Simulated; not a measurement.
# Simulated STM of V(110)-(2x2)-F, top site, part 2 of 3

Wanted: filled- and empty-state images of V(110)-(2x2)-F, top site.

Plane-wave DFT, PBE, built-in PAW (the session's first sound run).

So far. Step 2 (Relaxation): The work function of the upper face is 5.37 eV.

### 3. Band densities for the images

This step: plane-wave DFT, PBE, built-in PAW; Tersoff-Hamann images.

In the Tersoff-Hamann model the current follows the density of the states between the Fermi level and the bias, at the tip's place. That density is a faint tail, so the mesh is dense, empty bands are added and converged tightly, and narrow windows give the spectrum.

File input.yaml:

```yaml
crystal:
  lattice:
    - [5.2307934389, 0.0, 0.0]
    - [1.743597813, 4.9316393488, 0.0]
    - [0.0, 0.0, 25.5479756333]
  atoms:
    - { symbol: V, position: [0.0, 0.0, 0.3327073785] }
    - { symbol: V, position: [0.0, 0.5, 0.3327073785] }
    - { symbol: V, position: [0.5, 0.0, 0.3327073785] }
    - { symbol: V, position: [0.5, 0.5, 0.3327073785] }
    - { symbol: V, position: [0.25, 0.25, 0.416293746] }
    - { symbol: V, position: [0.25, 0.75, 0.416293746] }
    - { symbol: V, position: [0.75, 0.25, 0.416293746] }
    - { symbol: V, position: [0.75, 0.75, 0.416293746] }
    - { symbol: V, position: [0.002393387, 0.002393387, 0.497977278] }
    - { symbol: V, position: [-0.0045031431, 0.5045031431, 0.4988419313] }
    - { symbol: V, position: [0.5045031431, -0.0045031431, 0.4988419313] }
    - { symbol: V, position: [0.497606613, 0.497606613, 0.497977278] }
    - { symbol: V, position: [0.25, 0.25, 0.5888357044] }
    - { symbol: V, position: [0.25, 0.75, 0.573136908] }
    - { symbol: V, position: [0.75, 0.25, 0.573136908] }
    - { symbol: V, position: [0.75, 0.75, 0.5728886548] }
    - { symbol: F, position: [0.25, 0.25, 0.6582551248] }
kpoints:
  mp_grid: { grid: [12, 12, 1] }
hamiltonian:
  xc: pbe
scf:
  occupations: { method: fermi_dirac, width: 0.05 }
  convergence: { dr2_threshold: 1.0e-09 }
  n_extra_bands: 33
efield:
  axis: 3
  dipole_correction: true
  ramp_position: 0.97
  ramp_width: 0.06
output:
  band_densities:
    - { e_range: [-0.05, 0] }
    - { e_range: [-0.4, 0] }
    - { e_range: [-1.2, 0] }
    - { e_range: [0, 0.05] }
    - { e_range: [0, 0.4] }
    - { e_range: [0, 1.2] }
    - { e_range: [-2.0, -1.8] }
    - { e_range: [-1.8, -1.6] }
    - { e_range: [-1.6, -1.4] }
    - { e_range: [-1.4, -1.2] }
    - { e_range: [-1.2, -1.0] }
    - { e_range: [-1.0, -0.8] }
    - { e_range: [-0.8, -0.6] }
    - { e_range: [-0.6, -0.4] }
    - { e_range: [-0.4, -0.2] }
    - { e_range: [-0.2, 0.0] }
    - { e_range: [0.0, 0.2] }
    - { e_range: [0.2, 0.4] }
    - { e_range: [0.4, 0.6] }
    - { e_range: [0.6, 0.8] }
    - { e_range: [0.8, 1.0] }
    - { e_range: [1.0, 1.2] }
    - { e_range: [1.2, 1.4] }
    - { e_range: [1.4, 1.6] }
    - { e_range: [1.6, 1.8] }
    - { e_range: [1.8, 2.0] }
  band_residual_tolerance: 0.0001
  dos: { projected: true, e_range: [-5, 4] }
  write_potential: true
  write_density: true
  volumetric_format: npy
basis:
  ecutwfc: "600 eV"
```

Started as:

```sh
dft run input.yaml --threads 4 --pin off --max-ram 6144MiB --backend cpu --events-out ev --progress --plain --runs-dir out
```

Numbers of over 12 decimals in the logs are rounded to 6 here.

The log of the run:

```text
[...]
Crystal: 17 atoms, lattice volume = 659.045 Å³
Basis set: ecut = 600 eV, 21923 PW (Γ)
Bands: 141, of which v1, the nominal top of the filled ones, is band 108 counted from 1 (107 counted from 0)
Symmetry: 4 space group operations
[...]
k-points: 43 of 144
[...]
SCF iter   1: F=—  HF=-47400.628864 eV  |F-HF|=—  |Δ(HF+E_count)|=         —  Δρ=1.41e-2  dr2=1.36e1  ethr=1.77e-3  p=-0.067 e·Å  D=-1.85e-2 V/Å  ΔV_dip=0.47 eV  dr2_dipole=4.64e0  V_vac-E_F(+/−)=5.38/4.91 eV  ⟨swp⟩=8.9  Hψ=26885  notcnv=0  defer=106
[...]
SCF iter  12: F=-47400.437564 eV  HF=-47400.437564 eV  |F-HF|=2.84e-10  |Δ(HF+E_count)|=   2.28e-9  Δρ=1.80e-7  dr2=2.32e-10  ethr=1.00e-12  p=-0.079 e·Å  D=-2.16e-2 V/Å  ΔV_dip=0.55 eV  dr2_dipole=4.30e-12  V_vac-E_F(+/−)=5.37/4.82 eV  ⟨swp⟩=17.2  Hψ=24522  notcnv=0
SCF 1 converged in 12 iterations: F = -47400.437564 eV  dr2 = 2.32e-10
[...]
NSCF: frozen V_eff on 31 k-points
efield: sawtooth ramp at fractional position 0.9700 (kept from the solve that this one continues, or follows in the run), width 0.0600; the density the first Hamiltonian is built on has a dipole p = -0.079 e·Å; the dipole correction subtracts the counter field D = -2.16e-2 V/Å, which shifts the + side's vacuum level by +0.55 eV against the − side's; the planar-averaged density in the ramp window peaks in size at 2.1e-7 e/Å³
WARN: The input density's exchange-correlation potential varies sharply where the density is thin. Do not read a vacuum level from v_tot or v_xc, or from such a field of the output density. On a cell that repeats whose density bears no net charge and no dipole along the vacuum's axis use v_es (v_loc + v_h of the components); under efield.dipole_correction with no amplitude use v_es + v_field, which holds any external [...]
SCF converged after 12 iterations
the last check of whether an eigenvalue changes by more than its tolerance under the output density was not made (no_room)
Free energy (F): -47400.437564 eV
[...]
Internal energy: -47400.214092 eV  (E = F + TS)
E sigma→0 (E₀):  -47400.325828 eV
Entropy (-TS):   -0.223472 eV (-13.145 meV/atom)
Fermi energy:    2.294605 eV
Dipole field:    D = -0.021600 V/Å  (p = -0.078669 e·Å, saw-weighted, corrected)
Work function:   Φ+ = 5.3748 eV   Φ− = 4.8229 eV
[...]
--- Band table (eV; the first three rows and the last of 43) ---
  k-point 0: bands = [... 104 lower, 2.3447, 2.5402, 2.5575, 2.6782, 2.7593, 2.8920, 3.3288, 3.3490, ... 29 higher]
  k-point 1: bands = [... 104 lower, 2.3098, 2.4906, 2.5626, 2.6745, 2.7072, 2.9022, 3.1946, 3.2656, ... 29 higher]
  k-point 2: bands = [... 104 lower, 2.2480, 2.3699, 2.5159, 2.5399, 2.7362, 2.8754, 2.9213, 3.0113, ... 29 higher]
  k-point 42: bands = [... 104 lower, 2.2665, 2.4003, 2.4153, 2.5147, 2.5181, 2.5243, 2.5649, 2.5724, ... 29 higher]
--- Band densities, each state counted as filled ---
  window                                       electrons  max residual (eV)  cut levels
  e_range: [-0.05, 0]                           1.152778             4.1e-6           0
  e_range: [-0.4, 0]                           12.805556             4.1e-6           0
  e_range: [-1.2, 0]                           39.750000             4.1e-6           0
  e_range: [0, 0.05]                            1.805556             5.9e-6           0
  e_range: [0, 0.4]                             8.736111             3.7e-5           0
  e_range: [0, 1.2]                            21.861111             5.0e-5           0
  e_range: [-2, -1.8]                           3.291667             1.1e-6           0
  e_range: [-1.8, -1.6]                         2.930556             1.1e-6           0
  e_range: [-1.6, -1.4]                         2.277778             1.1e-6           0
  e_range: [-1.4, -1.2]                         3.652778             1.1e-6           0
  e_range: [-1.2, -1]                           7.513889             1.2e-6           0
  e_range: [-1, -0.8]                           6.694444             1.5e-6           0
  e_range: [-0.8, -0.6]                         6.888889             1.2e-6           0
  e_range: [-0.6, -0.4]                         5.847222             1.5e-6           0
  e_range: [-0.4, -0.2]                         7.319444             2.2e-6           0
  e_range: [-0.2, 0]                            5.486111             4.1e-6           0
  e_range: [0, 0.2]                             5.333333             2.9e-5           0
  e_range: [0.2, 0.4]                           3.402778             3.7e-5           0
  e_range: [0.4, 0.6]                           3.750000             5.0e-5           0
  e_range: [0.6, 0.8]                           2.625000             4.2e-5           0
  e_range: [0.8, 1]                             3.250000             3.7e-5           0
  e_range: [1, 1.2]                             3.500000             3.6e-5           0
  e_range: [1.2, 1.4]                           4.263889             4.7e-5           0
  e_range: [1.4, 1.6]                           4.513889             4.0e-5           0
  e_range: [1.6, 1.8]                           5.486111             3.5e-5           0
  e_range: [1.8, 2]                             6.833333             3.4e-5           0
```

Run time: 4.5 min. Hardware: 4 threads of Intel Xeon 6975P-C (Granite Rapids), shared host; peak memory 5.5 GiB.

In the SCF lines HF is the Harris–Foulkes energy and dr2 the Hartree energy of the density residual, in eV; the loop may stop once dr2 is under the threshold and the program's other checks hold. Hψ counts applications of the Hamiltonian.

Numbers from this step:

- energy at zero smearing: -47400.3258 eV
- work function, lower face: 4.823 eV
- dipole along the normal: -0.07867 e·Å
- decay constant at -0.05 V: 1.291 Å⁻¹
- decay constant at -0.4 V: 1.283 Å⁻¹
- decay constant at -1.2 V: 1.315 Å⁻¹
- decay constant at +0.05 V: 1.288 Å⁻¹
- decay constant at +0.4 V: 1.247 Å⁻¹
- decay constant at +1.2 V: 1.150 Å⁻¹
- step between the vacuum levels: 0.5518 eV

Tip height over the top atom over a1 and a2. Constant current at the density 5.928e-08 e/Å^3, sample bias +0.05 V.

Values in Å, 12 rows by 16 columns, each cell a mean:
```
3.49 3.48 3.48 3.49 3.49 3.50 3.50 3.49 3.49 3.48 3.48 3.49 3.49 3.50 3.50 3.49
3.49 3.48 3.47 3.46 3.46 3.47 3.47 3.48 3.48 3.49 3.49 3.50 3.50 3.51 3.50 3.50
3.49 3.47 3.46 3.45 3.45 3.46 3.46 3.48 3.49 3.49 3.50 3.50 3.51 3.50 3.50 3.49
3.48 3.47 3.46 3.45 3.45 3.46 3.47 3.48 3.49 3.50 3.51 3.51 3.50 3.50 3.49 3.49
3.48 3.48 3.47 3.47 3.46 3.47 3.47 3.48 3.49 3.50 3.51 3.50 3.50 3.49 3.48 3.48
3.49 3.50 3.50 3.50 3.50 3.49 3.48 3.48 3.49 3.49 3.50 3.49 3.49 3.48 3.48 3.49
3.51 3.53 3.54 3.55 3.54 3.53 3.51 3.49 3.49 3.48 3.48 3.48 3.47 3.47 3.48 3.49
3.52 3.55 3.57 3.59 3.58 3.57 3.54 3.51 3.49 3.47 3.46 3.46 3.46 3.46 3.48 3.50
3.52 3.56 3.59 3.60 3.61 3.59 3.57 3.53 3.50 3.47 3.46 3.45 3.45 3.46 3.47 3.50
3.51 3.54 3.57 3.59 3.60 3.59 3.57 3.54 3.51 3.48 3.46 3.45 3.45 3.46 3.47 3.49
3.49 3.51 3.54 3.56 3.57 3.57 3.56 3.53 3.51 3.48 3.47 3.47 3.47 3.47 3.47 3.48
3.49 3.49 3.50 3.52 3.53 3.53 3.52 3.51 3.49 3.48 3.48 3.48 3.48 3.49 3.49 3.49
```
Columns: a1 from 0 to 0.978; rows upwards: a2 from 0 to 0.978.

Tip height over the top atom over a1 and a2. Constant current at the density 2.443e-06 e/Å^3, sample bias +1.2 V.

Ten even steps from '_' (3.489 Å) to '@' (3.525 Å):
```
--::..________......________..::--==++++++++==
==--....__________________..::--==++******++++
++--::..______________......::--==++********++
++==--....__________....::----==++**********++
++==--::..______....::::--====++++**********++
==--::....____....::----==++++**********++++==
--::....______....::--==++**********++++====--
::....________....::--++************++==----::
..______________..::--++++**##****++==--::::..
________________....--==++********++==--....__
__________________..::--==++++**++==--::..____
__....::::............::--==++++==--::....____
....----==----::........::----------::..______
..::==++****++==--..........::::::::..______..
..--++**##%%##**==--....__............______..
..--++##%%@@@@%%**==::..______......________..
..--++##@@@@@@@@##++--..______________________
..::==**%%@@@@@@%%**--..______________________
__..--++##%%@@%%##**==::__________......______
__..::--++**####**++--::________....::......__
......::--==++++++==--..______....::----::....
..........::------::....______..::--====----::
--....____............______..::--==++++++==--
```
Columns: a1 from 0 to 0.978; rows upwards: a2 from 0 to 0.978.

Tip height over the top atom over a1 and a2. Constant current at the density 1.992e-08 e/Å^3, sample bias -0.05 V.

Values in Å, 12 rows by 16 columns, each cell a mean:
```
3.46 3.48 3.50 3.52 3.53 3.54 3.52 3.50 3.47 3.43 3.41 3.40 3.41 3.42 3.43 3.45
3.44 3.45 3.46 3.47 3.48 3.48 3.47 3.45 3.43 3.39 3.38 3.37 3.38 3.39 3.41 3.43
3.42 3.43 3.44 3.45 3.45 3.45 3.44 3.43 3.41 3.38 3.36 3.35 3.35 3.37 3.39 3.41
3.42 3.44 3.45 3.45 3.45 3.45 3.44 3.43 3.42 3.40 3.38 3.36 3.35 3.36 3.38 3.40
3.44 3.47 3.48 3.49 3.48 3.47 3.46 3.44 3.43 3.42 3.40 3.38 3.37 3.38 3.40 3.42
3.49 3.52 3.54 3.55 3.54 3.52 3.50 3.47 3.45 3.44 3.42 3.41 3.40 3.41 3.43 3.46
3.54 3.57 3.60 3.61 3.61 3.59 3.55 3.51 3.48 3.46 3.44 3.43 3.43 3.44 3.47 3.51
3.57 3.62 3.65 3.67 3.66 3.64 3.61 3.56 3.52 3.48 3.45 3.44 3.44 3.46 3.50 3.54
3.58 3.63 3.67 3.69 3.69 3.68 3.64 3.59 3.55 3.50 3.46 3.45 3.45 3.46 3.50 3.54
3.56 3.61 3.65 3.68 3.69 3.68 3.65 3.60 3.56 3.50 3.47 3.45 3.44 3.46 3.49 3.52
3.52 3.56 3.61 3.64 3.65 3.64 3.62 3.58 3.54 3.49 3.46 3.44 3.44 3.44 3.47 3.49
3.48 3.51 3.55 3.57 3.59 3.59 3.57 3.54 3.50 3.46 3.44 3.42 3.42 3.43 3.45 3.46
```
Columns: a1 from 0 to 0.978; rows upwards: a2 from 0 to 0.978.

Tip height over the top atom over a1 and a2. Constant current at the density 2.067e-07 e/Å^3, sample bias -0.4 V.

Ten even steps from '_' (3.45 Å) to '@' (3.56 Å):
```
::..______..::--====++++********####****++==::
--::..______..::--==++++****####%%%%####**++==
==--::..____....--==++++**##%%%%%%%%%%%%##**++
++==::....__....::--++**####%%@@@@@@@@@@%%##**
**==--::........::--++**##%%%%@@@@@@@@@@%%##**
**++--::........::--++**##%%@@@@@@@@@@@@%%%%##
**++==::........::--==**##%%@@@@@@@@@@@@%%%%##
**++==--::..__....::==++**##%%@@@@@@@@@@%%##**
**++==--::..____....--==++##%%%%@@@@%%%%%%##**
**++==--::..______..::--==**####%%%%%%####****
++++====--::..______..::--==++**########******
++++++====--::..______..::--==++********++++++
++++++++++==--::..______..::--====++++++++++++
++++********++--::..______....::--------======
==++**######**++--::..______....::::::::----==
--==**##%%%%##**++--::..______............::--
::--++**%%%%%%##**++--::..______............::
..::==**##%%%%%%##**==--::............______..
__..--==**##%%%%##**++==--::::::........______
____..--==****####**++====------::::::....____
______..--==++******++++==========----::::..__
________..::--==++++++++++++++++++++====--::..
..________..::--==++++++++************++==--::
```
Columns: a1 from 0 to 0.978; rows upwards: a2 from 0 to 0.978.

Density over a1 and a2. Constant height 3.5 Å over the top atom, sample bias +1.2 V.

Ten even steps from '0' (2.38 × 1e-6 e/Å³) to '9' (2.59 × 1e-6 e/Å³):
```
32100001100000123455543
43110000000001124556654
43210000000011234566665
54211000001122345566665
43211000112233455666655
43211001122345556665554
32110001123455666655443
21100000123456666554322
10000000123456666543211
00000000012456665532110
00000000012345555432100
01112111011234444321000
01233332111122333221000
12455554211111222210000
13567776421000111110001
13578997642100001100001
13579999753100000000000
12468999753100000000000
01357898753200000111000
01235677653100001111110
11123455542100011222211
11111233321100012334332
21100111110000123445443
```
Columns: a1 from 0 to 0.978; rows upwards: a2 from 0 to 0.978.

The local density of states 4 A over the top atom by energy, zero at the Fermi level; values in e/(Å³ eV):

```csv
energy (eV),mean over the cell,over F (atom 17),over V (atom 13)
-1.90,2.1e-9,4.7e-9,4.7e-9
-1.70,2.2e-9,5.6e-9,5.6e-9
-1.50,3.0e-9,8.3e-9,8.3e-9
-1.30,3.6e-9,3.9e-9,3.9e-9
-1.10,9.3e-9,8.7e-9,8.7e-9
-0.90,2.5e-8,2.4e-8,2.4e-8
-0.70,4.7e-8,4.4e-8,4.4e-8
-0.50,8.0e-8,7.9e-8,7.9e-8
-0.30,1.6e-7,1.4e-7,1.4e-7
-0.10,1.2e-7,1.7e-7,1.7e-7
-0.03,1.1e-7,1.7e-7,1.7e-7
0.03,3.3e-7,4.2e-7,4.2e-7
0.10,2.2e-7,3.0e-7,3.0e-7
0.30,2.1e-7,2.5e-7,2.5e-7
0.50,8.8e-7,1.0e-6,1.0e-6
0.70,1.2e-6,1.2e-6,1.2e-6
0.90,4.2e-7,3.8e-7,3.8e-7
1.10,9.4e-7,9.1e-7,9.1e-7
1.30,5.4e-7,5.1e-7,5.1e-7
1.50,9.4e-7,7.3e-7,7.3e-7
1.70,1.0e-6,7.8e-7,7.8e-7
1.90,2.5e-6,2.1e-6,2.1e-6
```

States from -0.05 to 0 eV. The planar mean of the window's density by height over the top atom:

```csv
height over the top atom (Å),planar mean of the window's density (e/Å³)
1.50,3.8e-6
1.75,1.9e-6
2.00,1.0e-6
2.25,5.2e-7
2.50,2.7e-7
2.75,1.4e-7
3.00,7.3e-8
3.25,3.8e-8
3.50,2.0e-8
3.75,1.0e-8
4.00,5.5e-9
4.25,2.9e-9
4.50,1.5e-9
4.75,7.9e-10
5.00,4.2e-10
5.25,2.2e-10
5.50,1.2e-10
5.75,6.1e-11
6.00,3.2e-11
6.25,1.7e-11
6.50,8.4e-12
6.75,4.3e-12
7.00,2.5e-12
```

Projected DOS per atom over height of the atomic layer and energy from the Fermi level. Layers: V4 V4 V4 V4 F from below.

Values in states/eV, 22 rows by 5 columns, each cell a mean:
```
2.42 2.03 1.67 2.24 0.17
1.86 1.22 1.06 1.93 0.19
1.77 0.88 0.78 1.48 0.15
1.14 0.65 0.58 1.10 0.10
1.08 0.64 0.64 1.26 0.12
1.44 0.88 0.90 1.22 0.09
1.99 1.43 1.24 1.93 0.10
2.85 1.72 1.47 2.15 0.09
2.36 1.68 1.64 2.04 0.12
2.30 2.46 2.21 1.86 0.10
0.84 1.12 1.43 1.13 0.05
0.83 0.79 0.75 0.79 0.04
1.16 1.06 0.93 1.01 0.04
1.21 1.56 1.66 1.37 0.04
0.64 1.11 1.31 0.88 0.04
0.54 0.99 1.15 0.68 0.03
0.32 0.43 0.47 0.35 0.02
0.26 0.26 0.29 0.28 0.02
0.16 0.20 0.20 0.16 0.02
0.15 0.19 0.20 0.14 0.03
0.12 0.14 0.14 0.12 0.04
0.12 0.15 0.15 0.11 0.09
```
Columns: height of the atomic layer (Å) from 8.5 to 16.8; rows upwards: energy from the Fermi level (eV) from -4.97 to 2.03.

Band density in the ca plane at fractional y = 0.250, with atoms of V and F within 0.2 Å of it.

Ten steps, logarithmic in the rise over the least value, from '0' (0.000 Å⁻³) to '9' (0.053 Å⁻³), each cell a mean:
```
45433334433334333344432100000000000000000000
44433346753333233566532100000000000000000000
33333468974322224699742100000000000000000000
33333479975321124699842100000000000000000000
44333357854332234688742100000000000000000000
44433335543333333455432100000000000000000000
45543334433334433334432100000000000000000000
44433334433234433334442000000000000000000000
33322346643223333346752022100000000000000000
22212358863212233358972145200000000000000000
22112358863212233358973155200000000000000000
23222347753222333357862134200000000000000000
34432335542233333345642001000000000000000000
45543334433334433334432000000000000000000000
```
Columns run along c (16.0 Å, from fractional 0.31 to 0.94 of the cell), rows up along a (5.2 Å). Atoms in or near the plane, at fractional coordinates: V at (0.42, 0.25), V at (0.42, 0.75), V at (0.59, 0.25), V at (0.57, 0.75), F at (0.66, 0.25).

Band density in the ca plane at fractional y = 0.250, with atoms of V and F within 0.2 Å of it.

Values in Å⁻³, 8 rows by 16 columns, each cell a mean:
```
0.04 0.02 0.05 0.05 0.03 0.02 0.05 0.05 0.01 0.00 0.00 0.00 0.00 0.00 0.00 0.00
0.03 0.02 0.22 0.18 0.03 0.03 0.24 0.21 0.01 0.00 0.00 0.00 0.00 0.00 0.00 0.00
0.03 0.02 0.16 0.13 0.03 0.03 0.17 0.15 0.01 0.00 0.00 0.00 0.00 0.00 0.00 0.00
0.04 0.02 0.03 0.04 0.03 0.02 0.03 0.04 0.01 0.00 0.00 0.00 0.00 0.00 0.00 0.00
0.04 0.02 0.04 0.05 0.03 0.02 0.03 0.12 0.01 0.00 0.00 0.00 0.00 0.00 0.00 0.00
0.03 0.02 0.19 0.15 0.02 0.02 0.04 0.40 0.01 0.03 0.00 0.00 0.00 0.00 0.00 0.00
0.03 0.02 0.14 0.11 0.02 0.02 0.04 0.32 0.01 0.02 0.00 0.00 0.00 0.00 0.00 0.00
0.04 0.02 0.03 0.04 0.03 0.02 0.03 0.08 0.01 0.00 0.00 0.00 0.00 0.00 0.00 0.00
```
Columns run along c (16.0 Å, from fractional 0.31 to 0.94 of the cell), rows up along a (5.2 Å). Atoms in or near the plane, at fractional coordinates: V at (0.42, 0.25), V at (0.42, 0.75), V at (0.59, 0.25), V at (0.57, 0.75), F at (0.66, 0.25).

(Continued in part 3 of 3.)

[Logs are printed without paths, hosts, clocks, repeated set-up lines and the standing remarks that a program may print on its own settings, such as how far it seeks lower states.]

[Hosts, paths, dates, database ids (printed as entryN), source tags and the programs' standing remarks are cut or masked in the printed files.]
